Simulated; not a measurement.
# KCaF3 (model cell, started as cubic perovskite with Ca in the octahedra), mode at q = (-0.5, -0.5, -0.5) of 112.6i cm⁻¹, pattern of space group no. 74: energy from the parent against largest atomic shift, fitted and tested on a withheld row

System: KCaF3 (model cell, started as cubic perovskite with Ca in the octahedra), mode at q = (-0.5, -0.5, -0.5) of 112.6i cm⁻¹, pattern of space group no. 74, 2 K, 2 Ca and 6 F in the cell. Cell as run: a = 6.110, b = 6.110, c = 6.110 Å, angles 90.0, 60.0, 60.0°, 10 atoms. From the study “KCaF3 (model cell, started as cubic perovskite with Ca in the octahedra): a soft mode frozen in”.

Method: DFT LDA, scalar-relativistic, plane waves, PAW. Settings shared by all rows: cutoff 420 eV. Each path keeps the symmetry of its pattern, so a lower phase may lie along a pattern not tried. The starting cell was built on a prototype and not taken from a measurement, so the phase need not exist.

Results; the value marked ? is withheld:

| largest atomic shift (Å) | energy from the parent (meV/atom) |
| --- | --- |
| 0 | 0.00 |
| 0.04 | -0.28 |
| 0.08 | -1.12 |
| 0.14 | -3.36 |
| 0.22 | ? |
| 0.32 | -15.12 |
| 0.45 | -24.13 |
| 0.6 | -26.95 |

Q: Fit the rows given and predict the energy from the parent at largest atomic shift = 0.22 Å.

**Law.** Measured from the parent, where it is zero, the energy is expanded in even powers of the amplitude, as for a mode whose two signs are alike. In symbols, E = c2 u² + c4 u⁴ + c6 u⁶, with energy from the parent in meV/atom.

**Fit.** Least squares on 6 rows gives c2 = -177.072, c4 = 288.63 and c6 = -13.084.

| largest atomic shift (Å) | computed | fit | computed − fit |
| --- | --- | --- | --- |
| 0.04 | -0.28 | -0.283 | 0.003 |
| 0.08 | -1.12 | -1.121 | 0.001 |
| 0.14 | -3.36 | -3.360 | 0.000 |
| 0.32 | -15.12 | -15.120 | 0.000 |
| 0.45 | -24.13 | -24.130 | 0.000 |
| 0.6 | -26.95 | -26.950 | 0.000 |

The quadratic term is negative, so the parent is unstable along this mode; the fit's minimum lies at u = 0.56 Å, 27.5 meV/atom down.

**Prediction.** At largest atomic shift = 0.22 Å the law predicts -7.896 meV/atom. The computed value is -7.90 meV/atom, within one unit of its last digit of the prediction. The row lies between fitted rows, so this is an interpolation. The miss is of the size of the rounding of the printed values.

Measured cost of this study's runs, whether or not they are used above (LDA, KCaF3, cutoff 420 eV), all on 4 threads of Arm Neoverse V1, shared host:

| run | atoms | k-mesh | q-mesh | runs | wall time |
| --- | --- | --- | --- | --- | --- |
| SCF | 5 | 4×4×4 | – | 1 | 1 s |
| cell relaxation | 5 | 4×4×4 | – | 1 | 3.3 s |
| cell relaxation | 5 | 6×6×6 | – | 1 | 2.1 s |
| cell relaxation | 5 | 8×8×8 | – | 1 | 3 s |
| DFPT phonons | 5 | 8×8×8 | – | 1 | 54 s |
| DFPT phonons | 5 | 8×8×8 | 4×4×4 | 1 | 12 min |
| SCF | 10 | 6×6×6 | – | 24 | 2.1 to 5.8 s each |
| cell relaxation | 10 | 6×6×6 | – | 4 | 9.7 to 34 s each |
| DFPT phonons | 10 | 6×6×6 | – | 2 | 5 to 6.7 min each |

[Hosts, paths, dates, database ids (printed as entryN), source tags and the programs' standing remarks are cut or masked in the printed files.]
